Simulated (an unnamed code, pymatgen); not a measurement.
# Powder pattern of YAl₂Fe₃

Space group P6/mmm (no. 191), a = 5.0928 Å, c = 3.9684 Å.

| site | atom | x | y | z |
| --- | --- | --- | --- | --- |
| 1a | Y | 0 | 0 | 0 |
| 3g | Fe | 0 | 1/2 | 1/2 |
| 2c | Al | 2/3 | 1/3 | 0 |

A made-up structure: cell and coordinates come from a PBEsol relaxation of a made-up starting structure.

Give the powder pattern for neutrons of λ = 2.52 Å, 2θ from 10° to 150° (lines of intensity 0.5 or more; isotropic B of 1.35 Å² (Y), 1.62 Å² (Fe) and 1.64 Å² (Al)).

| 2θ (°) | d (Å) | I | hkl |
| --- | --- | --- | --- |
| 33.199 | 4.4105 | 8.2 | 100 |
| 37.024 | 3.9684 | 15.7 | 001 |
| 50.569 | 2.9500 | 53.6 | 101 |
| 59.315 | 2.5464 | 2.9 | 110 |
| 69.691 | 2.2052 | 86.2 | 200 |
| 72.020 | 2.1431 | 89.3 | 111 |
| 78.842 | 1.9842 | 41.2 | 002 |
| 81.636 | 1.9276 | 72.2 | 201 |
| 88.264 | 1.8095 | 2.8 | 102 |
| 98.199 | 1.6670 | 2.5 | 210 |
| 107.228 | 1.5651 | 2.8 | 112 |
| 110.135 | 1.5369 | 36.7 | 211 |
| 117.348 | 1.4750 | 100.0 | 202 |
| 117.974 | 1.4702 | 1.4 | 300 |
| 132.120 | 1.3786 | 58.1 | 301 |
| 144.546 | 1.3228 | 3.5 | 003 |

The strongest lines are 202 at 117.35°, 111 at 72.02° and 200 at 69.69°. Calculated with pymatgen: kinematic powder neutron diffraction, constant wavelength, bound coherent scattering lengths of natural elements, Lorentz factor 1/(sin² θ cos θ), nuclear scattering alone.

Intensity goes as |F|² × multiplicity × Lorentz factor, with F = Σ b exp(−B s²) × Σ exp 2πi(hx + ky + lz) over the elements, s = sin θ/λ (b in fm):

| hkl | s (Å⁻¹) | Y: b·T × phase sum | Fe: b·T × phase sum | Al: b·T × phase sum | abs F | m | L | I |
| --- | --- | --- | --- | --- | --- | --- | --- | --- |
| 202 | 0.339 | 6.64 × (1.00) | 7.84 × (3.00) | 2.86 × (-1.00) | 27.3 | 12 | 2.6 | 100.0 |
| 101 | 0.169 | 7.46 × (1.00) | 9.02 × (1.00) | 3.29 × (-1.00) | 13.2 | 12 | 6.1 | 53.6 |
| 110 | 0.196 | 7.36 × (1.00) | 8.88 × (-1.00) | 3.24 × (2.00) | 5.0 | 6 | 4.7 | 2.9 |

For 202, |F| is 76 % of what all atoms in phase would give; for 110 it is 12 %.

Wall times of the underlying runs (YAl2Fe3), all on 4 threads of AMD EPYC 7B13 (Zen 3), shared host:

| program | run | level | atoms | k-mesh | cutoff | wall time |
| --- | --- | --- | --- | --- | --- | --- |
| pymatgen | neutron powder pattern | – | – | – | – | 1.5 s |
| unnamed code | cell relaxation | PBEsol, spin-polarised | 6 | 6×6×7 | 420 eV | 18 s |

[A formula made up here can match a known compound.]
